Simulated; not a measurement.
Entries from a set of simulations; values are calculated unless marked as measured.

Simulated STM of Ag(211). The cell holds 11 atoms: 11 Ag. Its edges and angles: a = 2.892 Å, b = 7.084 Å, c = 25.349 Å, α = 90.0°, β = 90.0°, γ = 90.0°. Vacuum lies along c. The calculation used plane-wave DFT, PBE-D3(BJ), built-in PAW; Tersoff-Hamann images (and 1 further level or step), with cutoff 420 eV, 20×10×1 k-mesh, Fermi-Dirac occupations, smearing width 0.05 eV, surface Ag(211), biases (-0.1, -0.5, -1, 0.1, 0.5, 1) V, heights (3.5) Å in one of its runs. The work function is 4.30 eV. The filled states, sample bias -0.1 V, setpoint the mean density at 3.5 Å are corrugation 0.51 Å, highest over Ag, the filled states, sample bias -0.5 V, setpoint the mean density at 3.5 Å are corrugation 0.76 Å, highest over Ag and the filled states, sample bias -1 V, setpoint the mean density at 3.5 Å are corrugation 0.77 Å, highest over Ag. The empty states, sample bias +0.1 V, setpoint the mean density at 3.5 Å are corrugation 0.51 Å, highest over Ag. The empty states, sample bias +0.5 V, setpoint the mean density at 3.5 Å are corrugation 0.60 Å, highest over Ag and the empty states, sample bias +1 V, setpoint the mean density at 3.5 Å are corrugation 0.95 Å, highest over Ag. It took 4 runs, 5.7 min in all on 4 threads of Intel Xeon Platinum 8488C (Sapphire Rapids), shared host (the runs of this entry). The bright spots lie over Ag in the filled states and over Ag in the empty states, with corrugations from 0.51 to 0.95 Å. Between 3 and 5 Å the density falls as exp(−2κz) with κ from 1.01 to 1.15 Å⁻¹, so the current drops by a factor of 7.5 to 9.9 per ångström. The program's warnings: xc potential rough in thin density. Windows of 0.1 eV or less hold few states of the mesh, so their images are sensitive to sampling. The in-plane cell was held at the value typed in, not relaxed. Spin-orbit coupling is left out, which matters for the bands of elements this heavy.

```xyz
11
Lattice="2.8921 0.0000 0.0000 0.0000 7.0841 0.0000 0.0000 0.0000 25.3487" Properties=species:S:1:pos:R:3
Ag    1.4460    0.0000    8.5000
Ag    0.0000    4.7227    9.3349
Ag    1.4460    2.3614   10.1697
Ag    0.0000    0.0075   10.9856
Ag    1.4460    4.7024   11.8338
Ag    0.0000    2.3278   12.6808
Ag    1.4460   -0.0357   13.4701
Ag    0.0000    4.6547   14.2990
Ag    1.4460    2.2967   15.2206
Ag    0.0000   -0.0403   15.9752
Ag    1.4460    4.6914   16.7359
```

[Logs are printed without paths, hosts, clocks, repeated set-up lines and the standing remarks that a program may print on its own settings, such as how far it seeks lower states.]

[Hosts, paths, dates, database ids (printed as entryN), source tags and the programs' standing remarks are cut or masked in the printed files.]
